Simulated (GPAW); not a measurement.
# Near-edge structure at the Se K edge of zinc-blende (ZnSe)₁₋ₓ(BeSe)ₓ at x = 0.125

What does the Se K edge look like in zinc-blende (ZnSe)₁₋ₓ(BeSe)ₓ at x = 0.125?

Method: X-ray absorption from dipole matrix elements to empty bands, plane-wave PAW PBE, in GPAW 26.7.0.

This is a report of a sequence of runs, with most program output left out.

## Step 1: The structure

The cell holds 16 atoms: 7 Zn, 8 Se and 1 Be. Cell: a = 7.922 Å, b = 7.922 Å, c = 7.922 Å, α = 60.0°, β = 60.0°, γ = 60.0°. 16-atom zinc-blende cell, 1 of 8 Zn sites taken by Be at random, lattice constants typed for the ends and interpolated (Vegard).

## Step 2: Relaxation

Bond lengths around the absorber set the edge shape, so the atoms are relaxed before any spectrum.

relax.py

```python
import numpy as np
from ase import Atoms
from ase.parallel import parprint, paropen
from gpaw import GPAW, PW, FermiDirac, Mixer, MixerDif, setup_paths
from ase.optimize import BFGS

atoms = Atoms('ZnSeBeSeZnSeZnSeZnSeZnSeZnSeZnSe',
    cell=[[0, 5.601875, 5.601875],
     [5.601875, 0, 5.601875],
     [5.601875, 5.601875, 0]],
    scaled_positions=[[0.002967, 0.000454, 0.000702],
     [0.12319, 0.125552, 0.127909],
     [0.00057, 0.99557, 0.500121],
     [0.123833, 0.125271, 0.624624],
     [0.998012, 0.499917, 0.998159],
     [0.122676, 0.622513, 0.127406],
     [0.999376, 0.502173, 0.497924],
     [0.123597, 0.627693, 0.628617],
     [0.50121, 0.997778, 0.999102],
     [0.624732, 0.125891, 0.122755],
     [0.50148, 0.002923, 0.500756],
     [0.627978, 0.125895, 0.623797],
     [0.497959, 0.499185, 0.000346],
     [0.629133, 0.628167, 0.122675],
     [0.499088, 0.5007, 0.497252],
     [0.625445, 0.624932, 0.625477]],
    pbc=True)
atoms.calc = GPAW(legacy_gpaw=True, mode=PW(400, force_complex_dtype=True), xc='PBE', setups={},
    kpts={'size': (3, 3, 3), 'gamma': True}, occupations=FermiDirac(0.08),
    charge=0, mixer=Mixer(0.1, 5, 50), maxiter=150,
    convergence={'density': 0.0001, 'eigenstates': 1e-6}, txt='relax.txt')
steps = []
opt = BFGS(atoms, logfile='-')
opt.attach(lambda: steps.append([atoms.get_potential_energy(), float(np.linalg.norm(atoms.get_forces(), axis=1).max())]))
done = opt.run(fmax=0.05, steps=30)
out = dict(done=bool(done), steps=steps, frac=atoms.get_scaled_positions().tolist())
import json
with paropen('out.json', 'w') as f:
    json.dump(out, f)
```

Command:

```bash
$ OMP_NUM_THREADS=1 mpirun -n 4 gpaw python relax.py
```

Elapsed: 2.7 min, on 4 MPI ranks of INTEL XEON PLATINUM 8581C at 2.30GHz (Emerald Rapids), shared host; peak memory 0.37 GiB; 11 min of CPU time.

In 6 steps the energy fell by 315 meV (energies extrapolated to zero smearing) and the largest force to 0.035 eV/Å. Atom 4 (Se; the text counts from 1, the script from 0) is among those that moved most, by 0.12 Å.

## Step 3: Ground state of the crystal

A plain self-consistent run shows whether there is a gap, which decides the set-up of the core-hole run.

scf.py

```python
import numpy as np
from ase import Atoms
from ase.parallel import parprint, paropen
from gpaw import GPAW, PW, FermiDirac, Mixer, MixerDif, setup_paths
from gpaw.test import gen
setup_paths.insert(0, '.')
gen('Se', name='nch1s', xcname='PBE', corehole=(1, 0, 0), write_xml=True)
from gpaw.mpi import world
world.barrier()

atoms = Atoms('ZnSeBeSeZnSeZnSeZnSeZnSeZnSeZnSe',
    cell=[[0, 5.601875, 5.601875],
     [5.601875, 0, 5.601875],
     [5.601875, 5.601875, 0]],
    scaled_positions=[[0.0019517, 0.0010151, 0.9989133],
     [0.1184552, 0.1174297, 0.1467172],
     [0.0005762, 0.9993131, 0.5006863],
     [0.1184031, 0.1183153, 0.6180549],
     [0.0007544, 0.4983065, 0.99914],
     [0.1244754, 0.6247783, 0.1252218],
     [0.0001573, 0.4994083, 0.5014783],
     [0.1182289, 0.6457493, 0.6179987],
     [0.4992806, 0.0016642, 0.9982291],
     [0.6256237, 0.1253405, 0.1244458],
     [0.4993802, 0.0024915, 0.5006423],
     [0.6467245, 0.1191228, 0.6174158],
     [0.4990366, 0.4998295, 0.0000547],
     [0.6246921, 0.6254259, 0.1237241],
     [0.499366, 0.5004091, 0.4997184],
     [0.6241105, 0.6261033, 0.6252812]],
    pbc=True)
atoms.calc = calc = GPAW(legacy_gpaw=True, mode=PW(400, force_complex_dtype=True), xc='PBE', setups={1: 'nch1s'},
    kpts={'size': (3, 3, 3), 'gamma': True}, occupations=FermiDirac(0.05),
    charge=0, mixer=Mixer(0.1, 5, 50), maxiter=150,
    convergence={'density': 0.0001, 'eigenstates': 1e-6}, txt='scf.txt')
energy = atoms.get_potential_energy() + calc.get_reference_energy()
ef = calc.get_fermi_level()
out = dict(energy=energy, fermi=ef, forces=atoms.get_forces().tolist())
parprint(f'all-electron energy {energy:.4f} eV, Fermi level {ef:.4f} eV')
ev = np.array([[calc.get_eigenvalues(k, s) for k in range(len(calc.get_ibz_k_points()))] for s in range(calc.get_number_of_spins())])
out['homo'], out['lumo'], out['counts'] = ev[ev < ef].max(), ev[ev > ef].min(), sorted(set((ev < ef).sum((0, 2)).tolist()))
out['filled'] = (ev[:, 0] < ef).sum(1).tolist()
import json
with paropen('out.json', 'w') as f:
    json.dump(out, f)
```

Command:

```bash
$ OMP_NUM_THREADS=1 mpirun -n 4 gpaw python scf.py
```

Elapsed: 43 s, on 4 MPI ranks; peak memory 0.37 GiB.

The mesh shows a gap of 1.57 eV. The excited electron is kept all the same, so that all members of the series, with or without a gap, are treated alike.

## Step 4: Reference energy of the cell

The photon energy needs a difference of total energies, so the cell and mesh of the coming hole run are first run without a hole.

scf.py, as its differences from that of step 3:

```diff
@@ -32,3 +32,3 @@
 atoms.calc = calc = GPAW(legacy_gpaw=True, mode=PW(400, force_complex_dtype=True), xc='PBE', setups={1: 'nch1s'},
-    kpts={'size': (3, 3, 3), 'gamma': True}, occupations=FermiDirac(0.05),
+    kpts={'size': (3, 3, 3), 'gamma': True}, occupations=FermiDirac(0.02),
     charge=0, mixer=Mixer(0.1, 5, 50), maxiter=150,
```

Wall time 42 s (4 MPI ranks); peak memory 0.37 GiB.

Reference energy: -871306.571 eV with the cores included.

## Step 5: Spectrum with XCH, Se atom 2

The holes are 7.9 Å apart. In GPAW the data set carries the hole's charge, so charge=0 means a charged cell and charge=-1 a neutral one. The excited electron is kept in the cell, where it fills the lowest empty states and screens the hole. After the field has converged, empty bands are computed with the density fixed and the dipole matrix elements are summed.

The absorber has 1 Be at 2.29 Å and 3 Zn at 2.47 Å (distorted tetrahedral).

xas.py

```python
import numpy as np
from ase import Atoms
from ase.parallel import parprint, paropen
from gpaw import GPAW, PW, FermiDirac, Mixer, MixerDif, setup_paths
from gpaw.test import gen
setup_paths.insert(0, '.')
gen('Se', name='fch1s', xcname='PBE', corehole=(1, 0, 1), write_xml=True)
from gpaw.mpi import world
world.barrier()

atoms = Atoms('ZnSeBeSeZnSeZnSeZnSeZnSeZnSeZnSe',
    cell=[[0, 5.601875, 5.601875],
     [5.601875, 0, 5.601875],
     [5.601875, 5.601875, 0]],
    scaled_positions=[[0.0019517, 0.0010151, 0.9989133],
     [0.1184552, 0.1174297, 0.1467172],
     [0.0005762, 0.9993131, 0.5006863],
     [0.1184031, 0.1183153, 0.6180549],
     [0.0007544, 0.4983065, 0.99914],
     [0.1244754, 0.6247783, 0.1252218],
     [0.0001573, 0.4994083, 0.5014783],
     [0.1182289, 0.6457493, 0.6179987],
     [0.4992806, 0.0016642, 0.9982291],
     [0.6256237, 0.1253405, 0.1244458],
     [0.4993802, 0.0024915, 0.5006423],
     [0.6467245, 0.1191228, 0.6174158],
     [0.4990366, 0.4998295, 0.0000547],
     [0.6246921, 0.6254259, 0.1237241],
     [0.499366, 0.5004091, 0.4997184],
     [0.6241105, 0.6261033, 0.6252812]],
    pbc=True)
atoms.calc = calc = GPAW(legacy_gpaw=True, mode=PW(400, force_complex_dtype=True), xc='PBE', setups={1: 'fch1s'},
    kpts={'size': (3, 3, 3), 'gamma': True}, occupations=FermiDirac(0.04),
    charge=-1, mixer=Mixer(0.1, 5, 50), maxiter=150,
    convergence={'density': 0.0001, 'eigenstates': 1e-6}, txt='scf.txt')
energy = atoms.get_potential_energy() + calc.get_reference_energy()
ef = calc.get_fermi_level()
out = dict(energy=energy, fermi=ef, forces=atoms.get_forces().tolist())
parprint(f'all-electron energy {energy:.4f} eV, Fermi level {ef:.4f} eV')
ev = np.array([[calc.get_eigenvalues(k, s) for k in range(len(calc.get_ibz_k_points()))] for s in range(calc.get_number_of_spins())])
out['homo'], out['lumo'], out['counts'] = ev[ev < ef].max(), ev[ev > ef].min(), sorted(set((ev < ef).sum((0, 2)).tolist()))
out['filled'] = (ev[:, 0] < ef).sum(1).tolist()

from ase.units import Ha
from gpaw.xas import dipole_matrix_elements
nb = int(calc.get_number_of_electrons() / 2) + 180
top, nb = nb, nb + 8 + nb // 12
nscf = calc.fixed_density(kpts={'size': (4, 4, 4), 'gamma': True}, nbands=nb,
    convergence={'bands': top, 'eigenstates': 5e-3}, maxiter=60, txt='nscf.txt')
cell = atoms.cell.array
ops = [cell.T @ U.T @ np.linalg.inv(cell.T) for U in nscf.wfs.kd.symmetry.op_scc]
filled = [67]  # bands filled in the ground state, by spin
E = np.arange(-6, 30, 0.1)
fwhm = np.interp(E, [4, 25], [2.33, 3.5])
Y, X, zero, highest = 0, 0, 1e9, 1e9
for spin in range(nscf.get_number_of_spins()):
    wfs = nscf.wfs
    mine = wfs.bd.get_slice()  # this rank's bands
    A = dipole_matrix_elements(wfs.setups[1])
    eps = np.zeros((wfs.kd.nibzkpts, nb))
    d = np.zeros((3, A.shape[1], wfs.kd.nibzkpts, nb), complex)
    for kpt in wfs.kpt_u:
        if kpt.s == spin and 1 in kpt.P_ani:
            eps[kpt.k, mine] = kpt.eps_n * Ha
            d[:, :, kpt.k, mine] = (kpt.weight * wfs.nspins / 2) ** 0.5 * np.inner(A, kpt.P_ani[1])
    world.sum(eps)
    world.sum(d)
    T = np.einsum('amkn,bmkn->abkn', d, d.conj()).real
    T = sum(np.einsum('ai,ijkn,bj->abkn', R, T, R) for R in ops) / len(ops)
    empty = np.ones_like(eps, bool) & (np.arange(nb) >= filled[spin])
    zero, highest = min(zero, eps[empty].min()), min(highest, eps[:, top - 1].min())
    lines = [(eps, T, empty)] if spin == 0 else lines + [(eps, T, empty)]
for eps, T, empty in lines:
    f = np.einsum('aakn->akn', T).reshape(3, -1)
    x = eps.ravel() - zero
    w = np.interp(x, E, fwhm) / 2.35482
    g = np.exp(-0.5 * ((E[:, None] - x) / w) ** 2) / (w * (2 * np.pi) ** 0.5)
    Y = Y + (f * empty.ravel()) @ g.T
    X = X + (f * ~empty.ravel()) @ g.T
out.update(E=E.round(2).tolist(), xas=Y.tolist(), xes=X.tolist(), zero=zero, valid=highest - zero, nk=len(eps), nb=nb)
for i in range(0, len(E), 10):
    parprint(f'{E[i]:7.2f}', *(f'{v:10.3e}' for v in Y[:, i]))
import json
with paropen('out.json', 'w') as f:
    json.dump(out, f)
```

Command:

```bash
$ OMP_NUM_THREADS=1 mpirun -n 4 gpaw python xas.py
```

It took 3.6 min on 4 MPI ranks; peak memory 0.81 GiB.

The Se K spectrum, Se atom 2, excited-electron core hole (neutral cell) (energy from the bottom of the conduction band, which holds the excited electron; intensity scaled to a mean of 1 over the first 20 eV):

| E (eV) | intensity |
| --- | --- |
| -2.0 | 0.00 |
| -1.5 | 0.01 |
| -1.0 | 0.02 |
| -0.5 | 0.07 |
| 0.0 | 0.17 |
| 0.5 | 0.35 |
| 1.0 | 0.59 |
| 1.5 | 0.87 |
| 2.0 | 1.10 |
| 2.5 | 1.25 |
| 3.0 | 1.33 |
| 3.5 | 1.38 |
| 4.0 | 1.43 |
| 4.5 | 1.46 |
| 5.0 | 1.45 |
| 5.5 | 1.44 |
| 6.0 | 1.45 |
| 6.5 | 1.46 |
| 7.0 | 1.44 |
| 7.5 | 1.38 |
| 8.0 | 1.28 |
| 8.5 | 1.17 |
| 9.0 | 1.07 |
| 9.5 | 0.95 |
| 10.0 | 0.82 |
| 10.5 | 0.73 |
| 11.0 | 0.67 |
| 11.5 | 0.68 |
| 12.0 | 0.71 |
| 12.5 | 0.77 |
| 13.0 | 0.82 |
| 13.5 | 0.86 |
| 14.0 | 0.89 |
| 14.5 | 0.90 |
| 15.0 | 0.90 |
| 15.5 | 0.89 |
| 16.0 | 0.88 |
| 16.5 | 0.87 |
| 17.0 | 0.87 |
| 17.5 | 0.86 |
| 18.0 | 0.86 |
| 18.5 | 0.85 |
| 19.0 | 0.83 |
| 19.5 | 0.81 |
| 20.0 | 0.80 |
| 20.5 | 0.81 |
| 21.0 | 0.83 |
| 21.5 | 0.86 |
| 22.0 | 0.88 |
| 22.5 | 0.89 |
| 23.0 | 0.89 |
| 23.5 | 0.88 |
| 24.0 | 0.87 |
| 24.5 | 0.87 |
| 25.0 | 0.88 |
| 25.5 | 0.90 |
| 26.0 | 0.93 |
| 26.5 | 0.95 |
| 27.0 | 0.96 |
| 27.5 | 0.95 |
| 28.0 | 0.91 |
| 28.5 | 0.86 |

Main maxima below 28 eV (height): 6.6 eV (1.46), 14.8 eV (0.90), 22.6 eV (0.90) and 27.0 eV (0.96). A K edge sees empty p states on the absorber.

The energy difference (zero at 12695 eV) isn't read as a photon energy: for so heavy an absorber the terms left out (the hole's spin, the functional's error) amount to tens of eV or more.

## Step 6: Reference energy of the cell

The absorbing element, whose data set is made anew, changes for the next run, so it gets a reference energy of its own.

scf.py, as its differences from that of step 4:

```diff
@@ -6,3 +6,3 @@
 setup_paths.insert(0, '.')
-gen('Se', name='nch1s', xcname='PBE', corehole=(1, 0, 0), write_xml=True)
+gen('Zn', name='nch1s', xcname='PBE', corehole=(1, 0, 0), write_xml=True)
 from gpaw.mpi import world
@@ -31,3 +31,3 @@
     pbc=True)
-atoms.calc = calc = GPAW(legacy_gpaw=True, mode=PW(400, force_complex_dtype=True), xc='PBE', setups={1: 'nch1s'},
+atoms.calc = calc = GPAW(legacy_gpaw=True, mode=PW(400, force_complex_dtype=True), xc='PBE', setups={0: 'nch1s'},
     kpts={'size': (3, 3, 3), 'gamma': True}, occupations=FermiDirac(0.02),
```

Command:

```bash
$ OMP_NUM_THREADS=1 mpirun -n 4 gpaw python scf.py
```

Elapsed: 42 s, on 4 MPI ranks; peak memory 0.37 GiB; 2.8 min of CPU time.

Reference energy: -871306.571 eV with the cores included.

## Step 7: Spectrum with XCH, Zn atom 1

The holes are 7.9 Å apart. The excited electron is kept in the cell, where it fills the lowest empty states and screens the hole. After the field has converged, empty bands are computed with the density fixed and the dipole matrix elements are summed.

The absorber has 2 Se at 2.43 Å and 2 Se at 2.47 Å (tetrahedral).

xas.py, as its differences from that of step 5:

```diff
@@ -6,3 +6,3 @@
 setup_paths.insert(0, '.')
-gen('Se', name='fch1s', xcname='PBE', corehole=(1, 0, 1), write_xml=True)
+gen('Zn', name='fch1s', xcname='PBE', corehole=(1, 0, 1), write_xml=True)
 from gpaw.mpi import world
@@ -31,3 +31,3 @@
     pbc=True)
-atoms.calc = calc = GPAW(legacy_gpaw=True, mode=PW(400, force_complex_dtype=True), xc='PBE', setups={1: 'fch1s'},
+atoms.calc = calc = GPAW(legacy_gpaw=True, mode=PW(400, force_complex_dtype=True), xc='PBE', setups={0: 'fch1s'},
     kpts={'size': (3, 3, 3), 'gamma': True}, occupations=FermiDirac(0.04),
@@ -53,3 +53,3 @@
 E = np.arange(-6, 30, 0.1)
-fwhm = np.interp(E, [4, 25], [2.33, 3.5])
+fwhm = np.interp(E, [4, 25], [1.67, 3.5])
 Y, X, zero, highest = 0, 0, 1e9, 1e9
@@ -58,3 +58,3 @@
     mine = wfs.bd.get_slice()  # this rank's bands
-    A = dipole_matrix_elements(wfs.setups[1])
+    A = dipole_matrix_elements(wfs.setups[0])
     eps = np.zeros((wfs.kd.nibzkpts, nb))
@@ -62,5 +62,5 @@
     for kpt in wfs.kpt_u:
-        if kpt.s == spin and 1 in kpt.P_ani:
+        if kpt.s == spin and 0 in kpt.P_ani:
             eps[kpt.k, mine] = kpt.eps_n * Ha
-            d[:, :, kpt.k, mine] = (kpt.weight * wfs.nspins / 2) ** 0.5 * np.inner(A, kpt.P_ani[1])
+            d[:, :, kpt.k, mine] = (kpt.weight * wfs.nspins / 2) ** 0.5 * np.inner(A, kpt.P_ani[0])
     world.sum(eps)
```

Command:

```bash
$ OMP_NUM_THREADS=1 mpirun -n 4 gpaw python xas.py
```

Wall time 3.6 min (4 MPI ranks); peak memory 0.82 GiB.

The Zn K spectrum, Zn atom 1, excited-electron core hole (neutral cell) (energy from the bottom of the conduction band, which holds the excited electron; intensity scaled to a mean of 1 over the first 20 eV):

| E (eV) | isotropic | ε ∥ x | ε ∥ z |
| --- | --- | --- | --- |
| -2.00 | 0.00 | 0.00 | 0.00 |
| -1.25 | 0.00 | 0.00 | 0.00 |
| -0.50 | 0.01 | 0.01 | 0.01 |
| 0.25 | 0.06 | 0.05 | 0.08 |
| 1.00 | 0.23 | 0.19 | 0.29 |
| 1.75 | 0.56 | 0.50 | 0.68 |
| 2.50 | 0.95 | 0.88 | 1.10 |
| 3.25 | 1.27 | 1.22 | 1.38 |
| 4.00 | 1.69 | 1.69 | 1.70 |
| 4.75 | 1.97 | 2.03 | 1.86 |
| 5.50 | 1.70 | 1.75 | 1.61 |
| 6.25 | 1.25 | 1.26 | 1.23 |
| 7.00 | 1.01 | 1.01 | 1.00 |
| 7.75 | 0.97 | 0.98 | 0.93 |
| 8.50 | 0.96 | 0.99 | 0.90 |
| 9.25 | 0.92 | 0.96 | 0.85 |
| 10.00 | 0.89 | 0.92 | 0.82 |
| 10.75 | 0.95 | 0.97 | 0.90 |
| 11.50 | 1.10 | 1.11 | 1.09 |
| 12.25 | 1.24 | 1.22 | 1.26 |
| 13.00 | 1.23 | 1.21 | 1.26 |
| 13.75 | 1.10 | 1.09 | 1.13 |
| 14.50 | 0.96 | 0.95 | 0.99 |
| 15.25 | 0.85 | 0.84 | 0.89 |
| 16.00 | 0.78 | 0.76 | 0.81 |
| 16.75 | 0.76 | 0.75 | 0.78 |
| 17.50 | 0.80 | 0.80 | 0.81 |
| 18.25 | 0.85 | 0.84 | 0.85 |
| 19.00 | 0.83 | 0.83 | 0.84 |
| 19.75 | 0.77 | 0.76 | 0.78 |
| 20.50 | 0.73 | 0.73 | 0.74 |
| 21.25 | 0.75 | 0.75 | 0.75 |
| 22.00 | 0.80 | 0.81 | 0.79 |
| 22.75 | 0.84 | 0.85 | 0.82 |
| 23.50 | 0.85 | 0.86 | 0.83 |
| 24.25 | 0.85 | 0.85 | 0.83 |
| 25.00 | 0.85 | 0.86 | 0.83 |
| 25.75 | 0.87 | 0.88 | 0.84 |
| 26.50 | 0.89 | 0.90 | 0.86 |
| 27.25 | 0.90 | 0.91 | 0.89 |
| 28.00 | 0.91 | 0.92 | 0.91 |

Main maxima below 28 eV (height): 4.8 eV (1.97), 12.6 eV (1.25) and 18.4 eV (0.85). 

The total-energy difference is 9692.59 eV. One term is added: -30.96 eV, since the hole is spin-paired here and a spin-polarised one costs that much less in the free atom (computed apart). The photon energy is then 9661.63 eV. The tabulated edge of the element is 9659 eV. The functional leaves an error of a few eV in such absolute values.

## Step 8: Outcome

```json
{
 "absorber and edge": "Se K, atom 2 of the ground-state input (counted from 1)",
 "surroundings": "1 Be at 2.29 Å and 3 Zn at 2.47 Å (distorted tetrahedral)",
 "highest intensity below 24 eV": "6.6 eV above the zero, height 1.46"
}
```

**Reading.** The Se K edge of atom 2, with 1 Be at 2.29 Å and 3 Zn at 2.47 Å (distorted tetrahedral), has its highest intensity of the first 24 eV at 6.6 eV above the zero, 1.5 times the mean level of the first 20 eV (Gaussian full width 2.33 eV up to 4 eV, rising linearly to 3.5 eV at 25 eV). The script folds with a Gaussian, whereas the core hole's own line is a Lorentzian, so the onset is too steep and the first peak too high.

[Logs are printed without paths, hosts, clocks, repeated set-up lines and the standing remarks that a program may print on its own settings, such as how far it seeks lower states.]

[Hosts, paths, dates, database ids (printed as entryN), source tags and the programs' standing remarks are cut or masked in the printed files.]

[Lists of maxima count a maximum above −3 eV only where it reaches 4 % of the highest in the window and stands out from its surroundings by 2 % of it (1.5 % where it reaches 55 %); shoulders and weaker maxima are passed over, and of the rest the first, up to two pre-edge ones and the few strongest are named.]
